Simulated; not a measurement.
**Quasiparticle gap of WSSe/WSSe/WSSe (multilayer of trigonal-prismatic sheets)**

Wanted: the fundamental gap of WSSe/WSSe/WSSe (multilayer of trigonal-prismatic sheets) with a many-body correction, and what it costs.

Main program and level: unnamed code; LDA, then G0W0 on it, plane waves, PAW.

## (1) Set-up

The cell holds 9 atoms: 3 W, 3 S and 3 Se. Its edges and angles: a = 3.252 Å, b = 3.252 Å, c = 58.800 Å, α = 90.0°, β = 90.0°, γ = 120.0°. Regions: layer 1 (WSSe), 3 atoms (1 W, 1 S and 1 Se); layer 2 (WSSe), 3 atoms (1 W, 1 S and 1 Se); layer 3 (WSSe), 3 atoms (1 W, 1 S and 1 Se). Vacuum lies along c.

Structure file:

```cif
data_structure
_symmetry_space_group_name_H-M 'P 1'
_symmetry_Int_Tables_number 1
_cell_length_a 3.2525
_cell_length_b 3.2525
_cell_length_c 58.8000
_cell_angle_alpha 90.000
_cell_angle_beta 90.000
_cell_angle_gamma 120.000
_cell_volume 538.69
loop_
_atom_site_label
_atom_site_type_symbol
_atom_site_fract_x
_atom_site_fract_y
_atom_site_fract_z
_atom_site_occupancy
W1 W 0.33333 0.66667 0.39303 1
S2 S 0.66667 0.33333 0.42058 1
Se3 Se 0.66667 0.33333 0.36548 1
W4 W 0.66667 0.33333 0.50000 1
S5 S 0.33333 0.66667 0.52755 1
Se6 Se 0.33333 0.66667 0.47245 1
W7 W 0.33333 0.66667 0.60697 1
S8 S 0.66667 0.33333 0.63452 1
Se9 Se 0.66667 0.33333 0.57942 1
```

The start is a generated structure, not a measured one. Spin-orbit coupling is left out unless a step names it. The Coulomb interaction is cut off across the vacuum.

## (2) Relaxing the structure

A relaxation at this level of theory: leftover forces would pass straight into the levels.

This step: DFT, LDA, plane waves, PAW; PAW set soft_1.

The input, input.yaml:

```yaml
crystal:
  lattice:
    - [3.2525, 0.0, 0.0]
    - [-1.62625, 2.8167476258, 0.0]
    - [0.0, 0.0, 58.8]
  atoms:
    - { symbol: W, position: [0.3333333333, 0.6666666667, 0.3930272109] }
    - { symbol: S, position: [0.6666666667, 0.3333333333, 0.4205782313] }
    - { symbol: Se, position: [0.6666666667, 0.3333333333, 0.3654761905] }
    - { symbol: W, position: [0.6666666667, 0.3333333333, 0.5] }
    - { symbol: S, position: [0.3333333333, 0.6666666667, 0.5275510204] }
    - { symbol: Se, position: [0.3333333333, 0.6666666667, 0.4724489796] }
    - { symbol: W, position: [0.3333333333, 0.6666666667, 0.6069727891] }
    - { symbol: S, position: [0.6666666667, 0.3333333333, 0.6345238095] }
    - { symbol: Se, position: [0.6666666667, 0.3333333333, 0.5794217687] }
  periodic: [true, true, false]
kpoints:
  mp_grid: { grid: [9, 9, 1] }
hamiltonian:
  xc: lda
  pseudopotentials: { kind: paw, paw: { folder: soft_1 }, xc_functional: pbe }
scf:
  occupations: { method: fermi_dirac, width: 0.02 }
relax:
  f_tol: 0.01
  max_steps: 100
  cell: {}
```

The run is started by

```bash
dft run input.yaml --threads 3 --pin off --max-ram 92160MiB --backend cuda --events-out ev --progress --plain --runs-dir out --devices 1 --max-vram 13GiB
```

Numbers of over 12 decimals in the logs are rounded to 6 here.

What it wrote:

```text
GPUs: using 1 of 1 available (devices: 1).
Engine: dft, x86_64-unknown-linux-gnu
Pseudopotentials: kind: paw
Pseudopotential: W, paw, valence charge 14, recommended cutoff 420 eV (normal), soft_1/W.paw
Pseudopotential: S, paw, valence charge 6, recommended cutoff 420 eV (normal), soft_1/S.paw
Pseudopotential: Se, paw, valence charge 16, recommended cutoff 420 eV (normal), soft_1/Se.paw
Functional definition: SPW92
  exchange = slater_x
  correlation = pw_c
device memory: the entry about to start is reckoned to put 5.2 GiB on a device that reports 65.4 GiB free (of which the cap on the GPU budget leaves the run 13.0 GiB)
GPU FFT provider: cuFFT
GPU libraries: cuBLAS 13.8.2, cuFFT 12.4.0, cuSOLVER 12.3.4
Crystal: 9 atoms, lattice volume = 538.695 Å³
Basis set: ecut = 420 eV, 10757 PW (Γ)
Bands: 65, of which v1, the nominal top of the filled ones, is band 54 counted from 1 (53 counted from 0)
Symmetry: 6 space group operations
Space group: P3m1 (ITA 156), of the structure as read, at distance tolerance 8.1e-5 Å
k-points: 12 of 81 (time reversal used)
Non-local potential: W, projectors of the file, l = 0: 3, l = 1: 2, l = 2: 2, l = 3: 1
Non-local potential: S, projectors of the file, l = 0: 2, l = 1: 2, l = 2: 1
Non-local potential: Se, projectors of the file, l = 0: 2, l = 1: 2, l = 2: 3, l = 3: 1
PAW form: soft (Blöchl's): semilocal exchange-correlation on the pseudo side does not see the compensation charge
PAW frozen core: W, regenerated for the run's functional, and the local potential with it (the file was generated under x = pbe(κ = 0.804, μ = 0.219515), c = pbe(β = 0.066725))
PAW frozen core: S, regenerated for the run's functional, and the local potential with it (the file was generated under x = pbe(κ = 0.804, μ = 0.219515), c = pbe(β = 0.066725))
PAW frozen core: Se, regenerated for the run's functional, and the local potential with it (the file was generated under x = pbe(κ = 0.804, μ = 0.219515), c = pbe(β = 0.066725))
PAW one-centre angular grid: W, 590 points (default); XC on 64 Gauss nodes
PAW one-centre angular grid: S, 110 points (default); XC on 64 Gauss nodes
PAW one-centre angular grid: Se, 590 points (default); XC on 64 Gauss nodes
Initial density: superposition of atomic densities (neutral atoms: chi_scale 0, normalization atom)
Initial wavefunctions: pseudopotential atomic-orbital guess
GPU buffer pool allocated for 230400 grid points (all kernels)
GPU transforms: local potential and band sums: pruned to the plane-wave sphere, on 24×24×400
Functional: x = slater, c = lda
SCF iter   1: F=—  HF=-49157.797507 eV  |F-HF|=—  |Δ(HF+E_count)|=         —  Δρ=2.17e-2  dr2=3.48e0  ethr=3.10e-3  ⟨swp⟩=13.5  Hψ=4757  notcnv=0
preconditioner: auto → Resta (q_TF=auto, 2.087 Å⁻¹)  ε∞=2.9  [insulator: Δε(μ)=1.097 eV  Ē_g=8.527 eV  σ=0.020 eV  W_gap=1.00  n_scr=38 (ndim 8)  ℏωp=11.8 eV  f_vac=0.669  D(μ)=0.00/eV (n_scr^D=0)  ε∞_Penn≈2.9  vacuum switching on, ρ_ref=5.3e-3 e/Å³]
SCF iter   2: F=—  HF=-49156.905937 eV  |F-HF|=—  |Δ(HF+E_count)|=   8.92e-1  Δρ=1.01e-2  dr2=2.22e0  ethr=3.10e-3  ⟨swp⟩=3.7  Hψ=1447  notcnv=0  defer=54
preconditioner: auto → LDOS  [insulator: Δε(μ)=0.117 eV  Ē_g=8.261 eV  σ=0.020 eV  W_gap=0.54  n_scr=38 (ndim 8)  ℏωp=11.8 eV  f_vac=0.669  D(μ)=0.76/eV (n_scr^D=8)  ε∞_Penn≈3.0  β→1.0]
SCF iter   3: F=—  HF=-49156.956286 eV  |F-HF|=—  |Δ(HF+E_count)|=   5.03e-2  Δρ=7.65e-3  dr2=1.89e0  ethr=2.06e-3  ⟨swp⟩=4.2  Hψ=1612  notcnv=0  defer=28
SCF iter   4: F=—  HF=-49156.874628 eV  |F-HF|=—  |Δ(HF+E_count)|=   8.17e-2  Δρ=6.96e-3  dr2=2.24e0  ethr=1.75e-3  ⟨swp⟩=5.4  Hψ=1533  notcnv=0  defer=28
SCF iter   5: F=—  HF=-49156.720406 eV  |F-HF|=—  |Δ(HF+E_count)|=   1.54e-1  Δρ=3.70e-3  dr2=5.33e-1  ethr=1.75e-3  ⟨swp⟩=3.4  Hψ=1138  notcnv=0  defer=29
SCF iter   6: F=—  HF=-49156.672313 eV  |F-HF|=—  |Δ(HF+E_count)|=   4.81e-2  Δρ=9.98e-4  dr2=3.59e-2  ethr=4.94e-4  ⟨swp⟩=3.7  Hψ=1277  notcnv=0  defer=30
SCF iter   7: F=—  HF=-49156.670738 eV  |F-HF|=—  |Δ(HF+E_count)|=   1.57e-3  Δρ=4.38e-4  dr2=8.78e-3  ethr=3.32e-5  ⟨swp⟩=3.7  Hψ=1462  notcnv=0  defer=42
SCF iter   8: F=—  HF=-49156.670424 eV  |F-HF|=—  |Δ(HF+E_count)|=   3.14e-4  Δρ=2.29e-4  dr2=5.28e-3  ethr=8.13e-6  ⟨swp⟩=2.6  Hψ=1045  notcnv=0  defer=42
SCF iter   9: F=—  HF=-49156.670295 eV  |F-HF|=—  |Δ(HF+E_count)|=   1.29e-4  Δρ=1.75e-4  dr2=2.74e-3  ethr=4.89e-6  ⟨swp⟩=2.9  Hψ=1141  notcnv=0  defer=42
SCF iter  10: F=—  HF=-49156.670137 eV  |F-HF|=—  |Δ(HF+E_count)|=   1.57e-4  Δρ=1.42e-4  dr2=2.78e-4  ethr=2.54e-6  ⟨swp⟩=2.8  Hψ=1127  notcnv=0  defer=42
SCF iter  11: F=—  HF=-49156.669524 eV  |F-HF|=—  |Δ(HF+E_count)|=   6.14e-4  Δρ=7.24e-5  dr2=1.84e-4  ethr=2.58e-7  ⟨swp⟩=3.1  Hψ=1383  notcnv=0  defer=42
SCF iter  12: F=—  HF=-49156.669658 eV  |F-HF|=—  |Δ(HF+E_count)|=   1.34e-4  Δρ=4.06e-5  dr2=2.03e-5  ethr=1.71e-7  ⟨swp⟩=2.8  Hψ=1036  notcnv=0  defer=42
SCF iter  13: F=—  HF=-49156.670089 eV  |F-HF|=—  |Δ(HF+E_count)|=   4.31e-4  Δρ=1.68e-5  dr2=5.70e-6  ethr=1.88e-8  ⟨swp⟩=3.5  Hψ=1396  notcnv=0  defer=41
SCF iter  14: F=—  HF=-49156.670079 eV  |F-HF|=—  |Δ(HF+E_count)|=   1.01e-5  Δρ=1.09e-5  dr2=5.81e-6  ethr=5.28e-9  ⟨swp⟩=3.6  Hψ=1343  notcnv=0  defer=38
[...]
[... from here on, the SCF cycles and remarks between the steps are left out ...]
relax step   2: F+E_penalty+E_count = -49156.94633415 eV  Δ(F+E_penalty+E_count) = -2.762e-1 eV  max|allowed force component| = 1.505e0 eV/Å  Δτ_max = 0.1944 Å  P = +11.404 N/m  Ω = 497.505 Å³  energy of the carried Pulay correction = +3.904e-3 eV  fix = [c, alpha, beta]  reactions: c +0.000 N/m  (14 SCF iters, dr2 threshold 9.00e-7 eV, accepted)
relax step   3: F+E_penalty+E_count = -49157.14867614 eV  Δ(F+E_penalty+E_count) = -2.023e-1 eV  max|allowed force component| = 9.037e-2 eV/Å  Δτ_max = 0.1453 Å  P = -2.657 N/m  Ω = 522.851 Å³  energy of the carried Pulay correction = +1.466e-3 eV  fix = [c, alpha, beta]  reactions: c -0.000 N/m  (10 SCF iters, dr2 threshold 9.00e-7 eV, accepted)
relax step   4: F+E_penalty+E_count = -49157.15914603 eV  Δ(F+E_penalty+E_count) = -1.047e-2 eV  max|allowed force component| = 1.067e-1 eV/Å  Δτ_max = 0.0620 Å  P = -0.018 N/m  Ω = 516.768 Å³  energy of the carried Pulay correction = +2.040e-3 eV  fix = [c, alpha, beta]  reactions: c -0.000 N/m  (8 SCF iters, dr2 threshold 9.00e-7 eV, accepted)
relax step   5: F+E_penalty+E_count = -49157.15978299 eV  Δ(F+E_penalty+E_count) = -6.370e-4 eV  max|allowed force component| = 4.171e-3 eV/Å  Δτ_max = 0.0158 Å  P = +0.002 N/m  Ω = 517.086 Å³  energy of the carried Pulay correction = +2.010e-3 eV  fix = [c, alpha, beta]  reactions: c +0.000 N/m  (8 SCF iters, dr2 threshold 7.11e-7 eV, accepted)
relax step   6: F+E_penalty+E_count = -49157.15969305 eV  Δ(F+E_penalty+E_count) = +8.994e-5 eV  max|allowed force component| = 1.225e-2 eV/Å  Δτ_max = 0.0150 Å  P = -0.017 N/m  Ω = 517.187 Å³  energy of the carried Pulay correction = +2.000e-3 eV  fix = [c, alpha, beta]  (14 SCF iters, rejected (line search))
relax step   7: F+E_penalty+E_count = -49157.15980983 eV  Δ(F+E_penalty+E_count) = -2.684e-5 eV  max|allowed force component| = 7.647e-4 eV/Å  Δτ_max = 0.0073 Å  P = -0.008 N/m  Ω = 517.139 Å³  energy of the carried Pulay correction = +2.005e-3 eV  fix = [c, alpha, beta]  reactions: c -0.000 N/m  (14 SCF iters, accepted)
relax step   8: F+E_penalty+E_count = -49157.15786095 eV  Δ(F+E_penalty+E_count) = +1.949e-3 eV  max|allowed force component| = 5.307e-4 eV/Å  Δτ_max = 0.0000 Å  P = -0.015 N/m  Ω = 517.139 Å³  fix = [c, alpha, beta]  reactions: c -0.000 N/m  stress off target by 1.50e-2 N/m on what of the cell is left free  SCF on the basis re-selected at this cell (its energy is not comparable with the rows above)  (9 SCF iters)
basis re-selected at this cell: Δ(F+E_penalty+E_count) = +1.949e-3 eV, ΔP = -0.007 N/m vs the last step (what re-selecting the basis moved, of the pressure what is left beyond the Pulay correction that the steps carried, after the strain that the cell walked since its last selection, with what the two solves' SCF thresholds leave and, on support functions, any second-order correction that the steps lacked; it is no m [...]
SCF converged after 9 iterations
Free energy (F): -49157.157861 eV
Harris-Foulkes:  -49157.157861 eV  (|F-HF|=3.42e-10)
Internal energy: -49157.157861 eV  (E = F + TS)
E sigma→0 (E₀):  -49157.157861 eV
Entropy (-TS):   -0.000000 eV (-0.000 meV/atom)
Fermi energy:    -4.709652 eV
--- Per-component energies (eV) ---
  E_band       = -3459.978241
  E_kinetic    = 1929.988467
  E_local      = -1049444.303444  (includes V_loc(G=0)·N_el)
  E_nonlocal   = -1002.247953
  E_hartree    = 523696.880072
  E_xc         = -1321.671881
  E_vxc        = -1221.845013  (∫ρ·V_xc dr)
  E_paw        = -32841.566339  (= ΣΔE_a)
  E_vpaw       = -1115.329313  (= ΣTr[D̂ρ^β])
  E_aug_tail   = -0.000628  (compensation charges beyond the density's cutoff)
  E_ewald      = 509817.802424
  E_core_change = 7.961421  (= ΣΔE_core)
  E_smearing   = -0.000000  (= −TS)
  E_closure    = 0.000000  (closes the sum)
  Σ components = -49157.157861   (vs F -49157.157861, Δ=0.00e0)
--- Forces (eV/Å), atoms counted from 1 ---
  atom   1  W      0.00000000     0.00000000    -0.00005280
  atom   2  S      0.00000000    -0.00000000     0.00014647
  atom   3  Se     0.00000000    -0.00000000    -0.00007275
  atom   4  W      0.00000000     0.00000000    -0.00038847
  atom   5  S     -0.00000000     0.00000000    -0.00043846
  atom   6  Se     0.00000000     0.00000000     0.00051603
  atom   7  W      0.00000000     0.00000000    -0.00002234
  atom   8  S      0.00000000     0.00000000     0.00003196
  atom   9  Se     0.00000000    -0.00000000     0.00014802
  max |Σ_I F_I| component: 1.32e-4 eV/Å
--- 2D stress c σ (N/m, compression-positive) ---
       -0.014988       0.000000      -0.000000
        0.000000      -0.014988      -0.000000
       -0.000000      -0.000000      -0.000000
  P = ½ c Tr σ = -0.0150 N/m
--- Band table (eV; the first three rows and the last of 12) ---
  k-point 0: bands = [... 50 lower, -6.2842, -6.0447, -5.5225, -4.9423, -3.2055, -3.2055, -2.9023, -2.9023, ... 7 higher]
  k-point 1: bands = [... 50 lower, -6.4794, -6.0714, -5.6352, -5.1772, -3.5890, -3.3369, -3.2011, -2.8725, ... 7 higher]
  k-point 2: bands = [... 50 lower, -6.7084, -6.6467, -6.2730, -5.7550, -4.1939, -3.5758, -3.5489, -3.0709, ... 7 higher]
  k-point 11: bands = [... 50 lower, -7.3969, -6.2991, -5.7118, -5.0871, -4.4040, -3.7996, -3.3978, -3.1911, ... 7 higher]
  the weakly bound empty levels are not read free of the cell's end (no_gap_told)
--- Relaxed structure (7 steps of the walk, 6 accepted, 1 SCFs on fresh bases) ---
  F+E_penalty+E_count = -49157.15786095 eV   max|allowed force component| = 5.307e-4 eV/Å   (the final SCF, on the basis selected at the relaxed cell)
  cell:  # Å, volume = 517.1387 Å³
    - [3.186761, -4.865640971929752e-18, 0]
    - [-1.593381, 2.759816, 0]
    - [0, 0, 58.8]
  atoms:
    - { symbol: W, position: [0.333333, 0.666667, 0.394876] }
    - { symbol: S, position: [0.666667, 0.333333, 0.420887] }
    - { symbol: Se, position: [0.666667, 0.333333, 0.366005] }
    - { symbol: W, position: [0.666667, 0.333333, 0.500977] }
    - { symbol: S, position: [0.333333, 0.666667, 0.526982] }
    - { symbol: Se, position: [0.333333, 0.666667, 0.472055] }
    - { symbol: W, position: [0.333333, 0.666667, 0.607063] }
    - { symbol: S, position: [0.666667, 0.333333, 0.633019] }
    - { symbol: Se, position: [0.666667, 0.333333, 0.578136] }
```

It took 29 s on 1 × NVIDIA H100 80GB HBM3 (shared by 6 runs) with 3 threads of AMD EPYC 7R13 (Zen 3), shared host; peak memory 1.1 GiB; 49 s of CPU time.

Step by step:

| step | energy less that of the first step (eV) | largest force component (eV/Å) | volume (Å³) |
| --- | --- | --- | --- |
| 1 | 0.0000 | 2.5111 | 538.69 |
| 2 | -0.2762 | 1.5048 | 497.50 |
| 3 | -0.4786 | 0.0904 | 522.85 |
| 4 | -0.4891 | 0.1067 | 516.77 |
| 5 | -0.4897 | 0.0042 | 517.09 |
| 6 | -0.4896 | 0.0122 | 517.19 |
| 7 | -0.4897 | 0.0008 | 517.14 |
| 8* | -0.4878 | 0.0005 | 517.14 |

Relaxation steps marked * repeat the geometry before them on a plane-wave basis chosen anew for their cell, so energy and pressure can jump there. Relaxation step 6 was tried and not accepted.

Forces are held to the 6 operations that the run works with; a distortion that breaks them can't arise in this run.

| cell as run | before | after | change |
| --- | --- | --- | --- |
| a (Å) | 3.252 | 3.187 | -2.0 % |
| b (Å) | 3.252 | 3.187 | -2.0 % |

The atoms that moved most (Å, along periodic axes as changes of fractional coordinates times the final cell, across vacuum about the mean position):

| atom | dx | dy | dz | length |
| --- | --- | --- | --- | --- |
| W1 | 0.000 | 0.000 | 0.109 | 0.109 |
| S8 | 0.000 | 0.000 | -0.088 | 0.088 |
| Se9 | 0.000 | 0.000 | -0.076 | 0.076 |
| W4 | 0.000 | 0.000 | 0.057 | 0.057 |
| S5 | 0.000 | 0.000 | -0.033 | 0.033 |
| Se3 | 0.000 | 0.000 | 0.031 | 0.031 |
| Se6 | 0.000 | 0.000 | -0.023 | 0.023 |
| S2 | 0.000 | 0.000 | 0.018 | 0.018 |

The relaxed structure:

```cif
data_structure
_symmetry_space_group_name_H-M 'P 1'
_symmetry_Int_Tables_number 1
_cell_length_a 3.1868
_cell_length_b 3.1868
_cell_length_c 58.8000
_cell_angle_alpha 90.000
_cell_angle_beta 90.000
_cell_angle_gamma 120.000
_cell_volume 517.14
loop_
_atom_site_label
_atom_site_type_symbol
_atom_site_fract_x
_atom_site_fract_y
_atom_site_fract_z
_atom_site_occupancy
W1 W 0.33333 0.66667 0.39488 1
S2 S 0.66667 0.33333 0.42089 1
Se3 Se 0.66667 0.33333 0.36600 1
W4 W 0.66667 0.33333 0.50098 1
S5 S 0.33333 0.66667 0.52698 1
Se6 Se 0.33333 0.66667 0.47206 1
W7 W 0.33333 0.66667 0.60706 1
S8 S 0.66667 0.33333 0.63302 1
Se9 Se 0.66667 0.33333 0.57814 1
```

[end of part 1 of 3]

[Paths, hosts, dates, memory and timing lines, banners, echoed tables and standing remarks are left out of the program output.]

[Logs are printed without paths, hosts, clocks, repeated set-up lines and the standing remarks that a program may print on its own settings, such as how far it seeks lower states.]

[Runs of the session that timed out or met a known fault of the program may be left out.]

[Cells called generated may have been cut or substituted from an entry of the Crystallography Open Database or the Materials Project.]

[Hosts, paths, dates, database ids (printed as entryN), source tags and the programs' standing remarks are cut or masked in the printed files.]
